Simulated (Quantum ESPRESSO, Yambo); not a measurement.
An input for Yambo 5.3.0 (HfS2 (1T monolayer)):

```
HF_and_locXC
gw0
dyson
cohsex
em1s
rim_cut
rim_w
RandQpts= 3000000
RandGvec= 100 RL
CUTGeo= "slab z"
RandGvecW= 9 RL
EXXRLvcs= 50 Ry
VXCRLvcs= 200 Ry
Chimod= "HARTREE"
% BndsRnXs
 1 | 126 |
%
NGsBlkXs= 9.5 Ry
% LongDrXs
 1 | 1 | 0 |
%
% GbndRnge
 1 | 126 |
%
DysSolver= "n"
ExtendOut
% QPkrange
 1 | 1 | 11 | 14 |
 4 | 4 | 11 | 14 |
%
```

```sh
OMP_NUM_THREADS=1 mpirun -n 8 yambo -F gw4.in -J gw4 -C gw4 > gw4.log
```

The stored states that it reads are on a 6×6×1 mesh. The cell holds 3 atoms: 1 Hf and 2 S. Its edges and angles: a = 3.650 Å, b = 3.650 Å, c = 16.000 Å, α = 90.0°, β = 90.0°, γ = 120.0°. Vacuum lies along c.

**Question.** How long will it take on 8 MPI ranks of Intel Xeon Platinum 8488C (Sapphire Rapids), shared host, and how much memory?

It took 2 min; on shared hardware allow 60 s to 4 min. Peak host memory was 3.6 GiB.

The screening grows as filled bands × empty bands × pairs of k points, times the square of the screening basis for the matrix.

[Paths, hosts, dates, memory and timing lines, banners, echoed tables and standing remarks are left out of the program output.]

[Logs are printed without paths, hosts, clocks, repeated set-up lines and the standing remarks that a program may print on its own settings, such as how far it seeks lower states.]

[Runs of the session that timed out or met a known fault of the program may be left out.]

[Hosts, paths, dates, database ids (printed as entryN), source tags and the programs' standing remarks are cut or masked in the printed files.]

[This study's Quantum ESPRESSO runs used version 7.5.]
